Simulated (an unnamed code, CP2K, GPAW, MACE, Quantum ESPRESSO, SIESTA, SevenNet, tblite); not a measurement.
# GPAW on random packing of Ge3N4 (70 atoms): settings against a plane-wave reference

Aim: run random packing of Ge3N4 (70 atoms) in GPAW and see how near its forces come to a plane-wave reference.

Method: the method is named at each step, in GPAW 26.7.0.

### Step 1. Starting point

The cell holds 70 atoms: 30 Ge and 40 N. Its edges and angles: a = 9.946 Å, b = 9.946 Å, c = 9.946 Å, α = 90.0°, β = 90.0°, γ = 90.0°. 70 atoms (30 Ge, 40 N) packed at random in a cube at 4.62 g/cm³ and pushed apart as soft spheres, cations and anions kept from their own kind; a start for melting by ab initio MD, not an equilibrated structure. Then every atom was moved at random, 0.02 Å r.m.s. a Cartesian component.

The yardstick, on the same geometry:

- method: Kohn-Sham DFT, PBE, SSSP efficiency 1.3.0 pseudopotentials, plane waves (Quantum ESPRESSO 7.5); sssp-pbe-1.3.0-efficiency, cutoffs 60/480 Ry, Γ point
- r.m.s. force component: 1.145 eV/Å
- longest force: 3.745 eV/Å
- pressure: -5.791 GPa
- time: 5.5 min on 4 MPI ranks of Intel Xeon Platinum 8375C at 2.90GHz (Ice Lake), shared host
- CPU time: 22 min

### Step 2. PBE, LCAO dzp, h 0.18 Å

Method: Kohn-Sham DFT, PBE, PAW, atomic orbitals (dzp).

run.py

```python
import numpy as np
from ase.io import read
from gpaw import GPAW, FermiDirac

atoms = read("structure.xyz")
atoms.calc = GPAW(
    mode="lcao",
    basis="dzp",
    h=0.18,
    xc="PBE",
    kpts={"size": (1, 1, 1), "gamma": True},
    occupations=FermiDirac(0.05),
    maxiter=200,
    symmetry={"point_group": False},
    txt="gpaw.txt",
)
energy = atoms.get_potential_energy(force_consistent=True)
forces = atoms.get_forces()
print(f"energy {energy:.6f} eV")
print("forces (eV/A)")
for i, (a, f) in enumerate(zip(atoms, forces)):
    print(f"{i:4d} {a.symbol:2s} {f[0]:10.5f} {f[1]:10.5f} {f[2]:10.5f}")
print(f"Fermi level {atoms.calc.get_fermi_level():.4f} eV")
for k in range(len(atoms.calc.get_ibz_k_points())):
    for s in range(atoms.calc.get_number_of_spins()):
        e = atoms.calc.get_eigenvalues(kpt=k, spin=s)
        n = np.searchsorted(e, atoms.calc.get_fermi_level())
        print(f"k {k} spin {s} levels about the Fermi level:", np.round(e[max(n - 6, 0):n], 4).tolist(), "|", np.round(e[n:n + 6], 4).tolist())
```

structure.xyz

```xyz
70
Lattice="9.94600 0.00000 0.00000 0.00000 9.94600 0.00000 0.00000 0.00000 9.94600" Properties=species:S:1:pos:R:3 pbc="T T T"
Ge 4.22596 0.14163 6.41079
Ge 2.42951 5.58408 8.95180
Ge 4.37415 8.55744 3.12672
Ge 2.83262 2.91537 8.44933
Ge 0.16829 0.73481 8.29218
Ge 8.36787 0.99380 0.48536
Ge 7.44597 2.05882 4.80362
Ge 9.21387 4.03221 2.26819
Ge 6.85220 7.46766 4.60052
Ge 1.79993 3.42640 6.01295
Ge 6.27971 5.80061 8.08272
Ge 8.54292 6.27483 6.31750
Ge 8.69310 9.25028 2.99206
Ge 1.27836 6.42114 1.58818
Ge 9.10397 2.72610 6.77860
Ge 7.58184 4.73817 0.30803
Ge 6.44501 1.50344 2.25088
Ge 5.72452 4.03360 5.45717
Ge 1.55595 0.95412 1.38737
Ge 7.54265 7.86460 0.75192
Ge 3.91514 7.53181 7.85147
Ge 6.60106 1.46246 8.44147
Ge 6.38722 8.68773 7.29191
Ge 4.46864 5.84765 0.88659
Ge 3.77988 3.54446 2.41409
Ge 1.99746 8.52641 6.22530
Ge 2.69169 0.03491 8.94016
Ge 0.02675 1.93738 3.84652
Ge 4.52255 5.87291 3.65695
Ge 4.90358 8.51865 0.47621
N 3.59051 9.65896 1.88596
N 8.65610 1.04851 2.31294
N 7.29092 7.44766 8.26423
N 2.66463 6.90372 2.78468
N 9.32985 7.34771 9.51305
N 2.57383 1.05905 4.85166
N 1.51478 8.51407 8.57932
N 1.48404 9.64573 3.24986
N 8.16209 9.84395 7.20548
N 3.88352 4.05638 5.06321
N 2.26669 2.78667 3.26507
N 4.85494 1.59643 9.00988
N 9.49545 0.57438 5.20643
N 5.82647 4.02455 1.41571
N 6.26121 2.49396 6.67237
N 0.15078 8.17332 6.32367
N 4.04066 5.19669 7.98863
N 7.36660 3.78087 8.36280
N 8.20704 6.62006 2.02053
N 6.16185 6.35798 0.19783
N 3.54078 2.72491 0.76236
N 4.30702 9.32895 8.35046
N 7.20747 9.39012 4.78243
N 2.38744 1.48166 7.21433
N 3.13727 7.39595 0.45105
N 7.68130 9.37291 9.59699
[... 10 atom lines left out ...]
N 7.63236 2.99902 3.11837
N 1.51786 5.45031 6.66422
N 0.34155 2.13948 0.25223
N 6.38096 9.61291 2.50351
```

Launch:

```
OMP_NUM_THREADS=1 python run.py > output.txt
```

The log of the run:

```text
energy -331.237218 eV
forces (eV/A)
   0 Ge   -0.43609    2.59247   -2.12752
   1 Ge   -2.37700   -0.68529   -0.41269
   2 Ge    0.09216    0.45388    0.90480
   3 Ge    1.84044    0.13224    2.26557
   4 Ge   -0.17377   -0.95690   -0.87447
   5 Ge    0.60389    1.49438   -1.69946
   6 Ge   -0.63659   -1.50089    1.82570
   7 Ge    1.04466    0.55346    0.25007
   8 Ge    1.55987    1.48900    1.02552
   9 Ge    0.38271    2.19295   -2.08482
  10 Ge   -1.38993   -1.22590   -0.22689
  11 Ge    2.24553    0.95195   -0.43174
  12 Ge   -0.43169   -1.77941    3.20122
  13 Ge   -0.85257   -0.02891   -0.27446
  14 Ge    0.34789    1.19833    1.75933
  15 Ge   -1.22318   -1.17448    0.91698
  16 Ge   -0.82627    2.24247   -0.77816
  17 Ge   -0.78270   -0.51623    1.03470
  18 Ge    1.90245    0.33163    1.17913
  19 Ge    1.25195   -1.59962   -0.86158
  20 Ge   -1.56969   -2.87214   -1.84619
  21 Ge    0.87012    1.25850   -0.88130
  22 Ge    2.67763    2.93593   -1.27128
  23 Ge    0.15872   -1.79707    0.30252
[...]
62 N    -1.33369    0.93596   -0.28347
  63 N     0.46271   -1.33734    0.06307
  64 N     0.58937    0.96295   -0.99549
  65 N    -0.65548   -0.70455    1.34536
  66 N    -1.08409    0.53041    0.49759
  67 N     0.68432   -0.62703   -0.76107
  68 N    -1.25792   -0.81316   -1.27725
  69 N     0.92758   -3.49716    0.34676
Fermi level 5.5281 eV
k 0 spin 0 levels about the Fermi level: [5.2685, 5.2974, 5.3567, 5.3707, 5.4819, 5.5164] | [5.5564, 5.5721, 5.6555, 5.6679, 5.7339, 5.7375]
```

gpaw.txt:

```text
Input parameters:
  mode=LCAO(),
  basis={'default': 'dzp'},
  h=0.18,
  kpts=MonkhorstPack(size=(1, 1, 1), gamma=True),
  maxiter=200,
  occupations=Occupations(name='fermi-dirac', width=0.05, fixmagmom=False),
  symmetry=Symmetry(point_group=False),
  xc=XC(name='PBE')
Unit cell  # Å
| periodic |        x |        y |        z |  lengths |    angles |
|----------|----------|----------|----------|----------|-----------|
|      yes | 9.946000 | 0.000000 | 0.000000 | 9.946000 | 90.000000 |
|      yes | 0.000000 | 9.946000 | 0.000000 | 9.946000 | 90.000000 |
|      yes | 0.000000 | 0.000000 | 9.946000 | 9.946000 | 90.000000 |
Number of symmetries: 1
Symmetry operations  # r_c * U_cc + t_c -> r_c
|   | kind |            matrix            |
|---|------|------------------------------|
| 0 |  E   |  1, 0, 0,  0, 1, 0,  0, 0, 1 |
BZ-sampling:
  Number of BZ points: 1
  Number of IBZ points: 1
  Monkhorst-Pack size: [1, 1, 1]
  Monkhorst-Pack shift: [0, 0, 0]
[... lines left out ...]
  Fermi-Dirac:
[... lines left out ...]
    Stencil: 6*3+1=19 point O(h^6) finite-difference Laplacian
xc functional:
  name: PBE with 2 nearest neighbor stencil
interpolation: tri-quintic # 5. degree polynomial
convergence criteria:
- Maximum [total energy] change in last 3 cyles: 0.0005 eV / valence electron
- Maximum integral of absolute [dens]ity change: 0.0001 electrons / valence electron
- Maximum integral of absolute [eigenst]ate change: 4e-08 eV^2 / valence electron
maximum number of iterations: 200
SCF iterations
|iter     |      energy | eigst |  dens |
|---------|-------------|-------|-------|
|iter:   1| -359.184147 |      c|       |
|iter:   2| -348.368968 |      c| -0.77 |
|iter:   3| -352.514271 |      c| -0.86 |
|iter:   4| -335.656516 |      c| -0.93 |
[...]
|iter:  10| -331.190286 |      c| -1.57 |
|iter:  11| -331.114146 |      c| -1.89 |
|iter:  12| -331.075267c|      c| -2.07 |
|iter:  13| -331.066866c|      c| -2.29 |
|iter:  14| -331.063631c|      c| -2.38 |
[...]
|iter:  27| -331.053555c|      c| -3.84 |
|iter:  28| -331.053641c|      c| -3.89 |
|iter:  29| -331.053611c|      c| -4.05c|
Converged in 29 steps
Energy contributions relative to reference atoms: (reference = -1772197.995744)
Energy contributions:
  Kinetic:         513.616044
  Coulomb:        -494.420293
  Zero:              9.645782
  External:          0.000000
  Xc:             -359.711537
  Entropy:          -0.367214
  Spinorbit:         0.000000
  ----------------------------
  Free energy:    -331.237218
  Extrapolated:   -331.053611
dipole moment: (-68.616079, 3.503000, -72.601000)  # |e|*Ang
Fermi level: 5.528
Eigenvalues  # (at kpt = [0.000, 0.000, 0.000])
| band index |      eig [eV] | occ [0-2] |
|------------|---------------|-----------|
|          0 |       -11.946 |     2.000 |
|        ... |               |           |
|        152 |         5.182 |     1.998 |
|        153 |         5.262 |     1.990 |
[...]
|        167 |         5.858 |     0.003 |
|        ... |               |           |
|        195 |         7.778 |     0.000 |
Gap: 0.040 eV
Transition (v -> c):
  (s=0, k=0, n=159, [0.00, 0.00, 0.00]) -> (s=0, k=0, n=160, [0.00, 0.00, 0.00])
No difference between direct/indirect transitions
```

Banners, paths, timers and routine set-up lines are dropped from the logs unmarked, and long logs keep their key lines alone; longer cuts are marked.

Compared with the plane-wave run:

| Property | Result |
| --- | --- |
| r.m.s. force component | 1.243 eV/Å |
| r.m.s. difference of force components | 271 meV/Å |
| longest difference of force vectors | 928 meV/Å |
| force difference over r.m.s. force | 23.66 % |
| slope of forces against the reference's | 1.061 |
| correlation of force components | 0.9775 |

Length of the force difference by element (eV/Å):

```csv
element,atoms,mean,most
Ge,30,0.46,0.93
N,40,0.41,0.87
```

The surroundings of Ge23, which bears the longest force, nearest first, numbered as they follow in the input and with coordinates relative to it.

```csv
atom,x,y,z,distance (Å),Fx,Fy,Fz (eV/Å)
Ge23,0.00,0.00,0.00,0.00,2.68,2.94,-1.27
N33,0.90,-1.24,0.97,1.82,2.75,-2.65,0.68
N60,-0.39,-1.51,-1.04,1.88,-1.26,-1.30,-0.11
N39,1.77,1.16,-0.09,2.12,-1.75,0.85,0.30
N52,-2.08,0.64,1.06,2.42,2.52,0.38,0.97
Ge1,-2.16,1.40,-0.88,2.72,-0.44,2.59,-2.13
N56,1.29,0.69,2.31,2.73,0.05,1.33,0.35
N53,0.82,0.70,-2.51,2.73,0.74,-0.12,-1.53
Ge21,-2.47,-1.16,0.56,2.79,-1.57,-2.87,-1.85
```

Atoms are counted from 1 here, from 0 in the log.

Forces lie 24 % from the reference's.

### Step 3. PBE, plane waves 550 eV

Method: Kohn-Sham DFT, PBE, PAW, plane waves.

run.py, as its differences from that of step 2:

```diff
@@ -2,3 +2,4 @@
 from ase.io import read
-from gpaw import GPAW, FermiDirac
+from gpaw import GPAW, FermiDirac, PW
+from ase.parallel import parprint as print
 
@@ -6,5 +7,3 @@
 atoms.calc = GPAW(
-    mode="lcao",
-    basis="dzp",
-    h=0.18,
+    mode=PW(550),
     xc="PBE",
@@ -14,2 +13,3 @@
     symmetry={"point_group": False},
+    nbands=366,
     txt="gpaw.txt",
@@ -22,2 +22,6 @@
     print(f"{i:4d} {a.symbol:2s} {f[0]:10.5f} {f[1]:10.5f} {f[2]:10.5f}")
+stress = -atoms.get_stress(voigt=False) * 160.21766
+print("stress (GPa, compression positive)")
+for row in stress:
+    print(" ".join(f"{x:10.4f}" for x in row))
 print(f"Fermi level {atoms.calc.get_fermi_level():.4f} eV")
```

structure.xyz is that of step 2.

Launch:

```
OMP_NUM_THREADS=1 mpirun -np 2 gpaw python run.py > output.txt
```

The log of the run:

```text
energy -337.690495 eV
forces (eV/A)
   0 Ge   -0.58588    2.17672   -2.08838
   1 Ge   -1.96627   -0.71216   -0.55238
   2 Ge    0.06872    0.55530    0.91763
   3 Ge    1.75265   -0.08915    2.12685
   4 Ge   -0.15627   -0.86892   -0.76521
   5 Ge    0.57429    1.30391   -1.45314
   6 Ge   -0.54652   -1.24668    1.61642
   7 Ge    0.89299    0.44019    0.32356
   8 Ge    1.30056    1.52854    1.08549
   9 Ge    0.38324    2.23570   -1.90263
  10 Ge   -1.22665   -0.86848   -0.05008
  11 Ge    2.19223    0.68686   -0.50662
  12 Ge   -0.51040   -1.52138    3.16487
  13 Ge   -0.47902   -0.20024   -0.20960
  14 Ge    0.34644    1.46412    1.65157
  15 Ge   -1.47026   -1.05031    0.81151
  16 Ge   -0.69618    1.95716   -0.44282
  17 Ge   -1.01659   -0.66733    1.02225
  18 Ge    1.83436    0.33078    1.17614
  19 Ge    1.31353   -1.70269   -1.04811
  20 Ge   -1.47785   -2.59407   -1.69202
  21 Ge    0.61966    1.32523   -0.91324
  22 Ge    2.71227    2.42880   -1.25461
  23 Ge    0.33349   -1.54098    0.20714
[...]
62 N    -0.97222    0.92015   -0.39690
  63 N     0.43259   -1.41356   -0.03725
  64 N     0.50329    0.96262   -0.75402
  65 N    -0.69139   -0.80735    1.34151
  66 N    -1.00058    0.31681    0.63192
  67 N     0.64642   -0.78595   -0.75731
  68 N    -1.21858   -1.07397   -1.20627
  69 N     0.88167   -3.14125    0.30555
stress (GPa, compression positive)
  -15.1186    -0.7916     0.5295
   -0.7916   -14.3359    -0.6036
    0.5295    -0.6036   -12.5134
Fermi level 5.4825 eV
k 0 spin 0 levels about the Fermi level: [5.2219, 5.2508, 5.3105, 5.3232, 5.4353, 5.4694] | [5.5109, 5.5303, 5.6096, 5.6229, 5.6855, 5.688]
```

gpaw.txt:

```text
Input parameters:
  mode=PW(ecut=550.0),
  kpts=MonkhorstPack(size=(1, 1, 1), gamma=True),
  maxiter=200,
  nbands=366,
  occupations=Occupations(name='fermi-dirac', width=0.05, fixmagmom=False),
  symmetry=Symmetry(point_group=False),
  xc=XC(name='PBE')
Diagonalizing LCAO Hamiltonian
Converting LCAO to pw mode
       .-----------------------.
      /|                 N     |
[... lines left out ...]
  Converge bands: occupied
[... lines left out ...]
  Fermi-Dirac:
[... lines left out ...]
convergence criteria:
- Maximum [total energy] change in last 3 cyles: 0.0005 eV / valence electron
[... lines left out ...]
Converged in 30 steps
[... lines left out ...]
  Spinorbit:         0.000000
  ----------------------------
  Free energy:    -337.690495
  Extrapolated:   -337.507961
dipole moment: (-68.836425, 3.803168, -72.616616)  # |e|*Ang
Fermi level: 5.482
Eigenvalues  # (at kpt = [0.000, 0.000, 0.000])
| band index |      eig [eV] | occ [0-2] |
|------------|---------------|-----------|
|          0 |       -11.909 |     2.000 |
|        ... |               |           |
|        152 |         5.135 |     1.998 |
|        153 |         5.211 |     1.991 |
[...]
|        ... |               |           |
[...]
Gap: 0.041 eV
Transition (v -> c):
  (s=0, k=0, n=159, [0.00, 0.00, 0.00]) -> (s=0, k=0, n=160, [0.00, 0.00, 0.00])
No difference between direct/indirect transitions
Stress tensor  # eV/Ang^3
|         x |        y |         z |
|-----------|----------|-----------|
[...]
|  0.004941 | 0.089478 |  0.003768 |
| -0.003305 | 0.003768 |  0.078102 |
```

Against the reference:

```yaml
r_m_s_force_component: 1.181 eV/Å
r_m_s_difference_of_force_components: 108.5 meV/Å
longest_difference_of_force_vectors: 430.8 meV/Å
force_difference_over_r_m_s_force: 9.474 %
slope_of_forces_against_the_reference_s: 1.027
correlation_of_force_components: 0.9961
pressure: -13.99 GPa
pressure_difference: -8.198 GPa
```

This run lies far from the reference in forces at the same functional. Basis and potentials both differ; the latter hold 320 valence electrons against the reference's 620.

Against the first run (24 %), the force difference from the reference is 9.5 %.

The run ends at a pressure of -13.99 GPa, with forces up to 3.9 eV/Å.

### Step 4. PBE, LCAO sz(dzp), h 0.18 Å

Method: Kohn-Sham DFT, PBE, PAW, atomic orbitals (sz(dzp)).

run.py, as its differences from that of step 3:

```diff
@@ -2,4 +2,3 @@
 from ase.io import read
-from gpaw import GPAW, FermiDirac, PW
-from ase.parallel import parprint as print
+from gpaw import GPAW, FermiDirac
 
@@ -7,3 +6,5 @@
 atoms.calc = GPAW(
-    mode=PW(550),
+    mode="lcao",
+    basis="sz(dzp)",
+    h=0.18,
     xc="PBE",
@@ -13,3 +14,2 @@
     symmetry={"point_group": False},
-    nbands=366,
     txt="gpaw.txt",
@@ -22,6 +22,2 @@
     print(f"{i:4d} {a.symbol:2s} {f[0]:10.5f} {f[1]:10.5f} {f[2]:10.5f}")
-stress = -atoms.get_stress(voigt=False) * 160.21766
-print("stress (GPa, compression positive)")
-for row in stress:
-    print(" ".join(f"{x:10.4f}" for x in row))
 print(f"Fermi level {atoms.calc.get_fermi_level():.4f} eV")
```

structure.xyz is that of step 3.

Launch:

```
OMP_NUM_THREADS=1 python run.py > output.txt
```

The log of the run:

```text
energy -294.783274 eV
forces (eV/A)
   0 Ge    0.07871    3.69551   -2.56014
   1 Ge   -3.54003   -0.44517   -0.15302
   2 Ge    0.41970    0.13949    1.29157
   3 Ge    2.59496    0.69211    3.00789
   4 Ge   -0.25499   -1.38992   -1.32155
   5 Ge    0.91143    2.36564   -2.07842
   6 Ge   -0.99492   -2.10921    2.61978
   7 Ge    1.06912    0.87149    0.51289
   8 Ge    2.11756    0.79355    0.92057
   9 Ge    0.91020    1.86370   -3.02566
  10 Ge   -1.99069   -1.80649   -0.89683
  11 Ge    2.97119    1.25336   -0.27003
  12 Ge   -0.59400   -1.79192    3.26618
  13 Ge   -1.66564    1.03034   -0.25560
  14 Ge    0.05882    0.90829    2.11774
  15 Ge   -0.79053   -1.05167    1.20661
  16 Ge   -0.21706    3.08301   -1.75441
  17 Ge   -0.23516    0.02697    1.17090
  18 Ge    2.91374    0.12901    1.38479
  19 Ge    0.24197   -1.49120   -1.03752
  20 Ge   -1.37648   -3.69724   -2.35007
  21 Ge    1.74043    1.35353   -1.21794
  22 Ge    2.52427    3.77356   -1.08631
  23 Ge    0.38519   -2.45448    0.55221
[...]
62 N    -2.91093    0.83330    0.25184
  63 N     0.62677   -1.15805    0.68778
  64 N     0.73758    1.28995   -1.33869
  65 N    -0.71681   -0.36464    1.49219
  66 N    -1.19314    1.12694   -0.22031
  67 N     0.57444    0.13089   -0.86713
  68 N    -1.58119    0.26178   -1.87820
  69 N     0.87383   -4.34988    0.69455
Fermi level 5.9903 eV
k 0 spin 0 levels about the Fermi level: [5.7482, 5.8441, 5.8563, 5.9657, 5.9839, 5.989] | [6.0341, 6.1086, 6.1264, 6.192, 6.232, 6.2923]
```

gpaw.txt:

```text
Input parameters:
  mode=LCAO(),
  basis={'default': 'sz(dzp)'},
  h=0.18,
  kpts=MonkhorstPack(size=(1, 1, 1), gamma=True),
  maxiter=200,
  occupations=Occupations(name='fermi-dirac', width=0.05, fixmagmom=False),
  symmetry=Symmetry(point_group=False),
  xc=XC(name='PBE')
Unit cell  # Å
| periodic |        x |        y |        z |  lengths |    angles |
[... lines left out ...]
  Fermi-Dirac:
[... lines left out ...]
convergence criteria:
- Maximum [total energy] change in last 3 cyles: 0.0005 eV / valence electron
[... lines left out ...]
Converged in 27 steps
[... lines left out ...]
  Free energy:    -294.783274
  Extrapolated:   -294.588440
dipole moment: (-68.446831, 2.853543, -72.898236)  # |e|*Ang
Fermi level: 5.990
Eigenvalues  # (at kpt = [0.000, 0.000, 0.000])
| band index |      eig [eV] | occ [0-2] |
|------------|---------------|-----------|
|          0 |       -12.082 |     2.000 |
|        ... |               |           |
|        153 |         5.707 |     1.993 |
|        154 |         5.712 |     1.992 |
[...]
|        168 |         6.351 |     0.001 |
|        ... |               |           |
|        195 |         8.215 |     0.000 |
Gap: 0.045 eV
Transition (v -> c):
  (s=0, k=0, n=160, [0.00, 0.00, 0.00]) -> (s=0, k=0, n=161, [0.00, 0.00, 0.00])
No difference between direct/indirect transitions
```

Against the reference:

```yaml
r_m_s_force_component: 1.557 eV/Å
r_m_s_difference_of_force_components: 833.1 meV/Å
longest_difference_of_force_vectors: 2267 meV/Å
force_difference_over_r_m_s_force: 72.75 %
slope_of_forces_against_the_reference_s: 1.159
correlation_of_force_components: 0.8528
```

This is a coarse setting, run to see what it loses.

Against the first run (24 %), the force difference from the reference is 73 %, with 280 basis functions against 910: the smaller basis costs accuracy.

(Continued in part 2 of 2.)

[Also dropped from logs without a mark: logging warnings of Python, and SIESTA's first energy breakdown and zero terms.]

[Logs are printed without paths, hosts, clocks, repeated set-up lines and the standing remarks that a program may print on its own settings, such as how far it seeks lower states.]

[Hosts, paths, dates, database ids (printed as entryN), source tags and the programs' standing remarks are cut or masked in the printed files.]
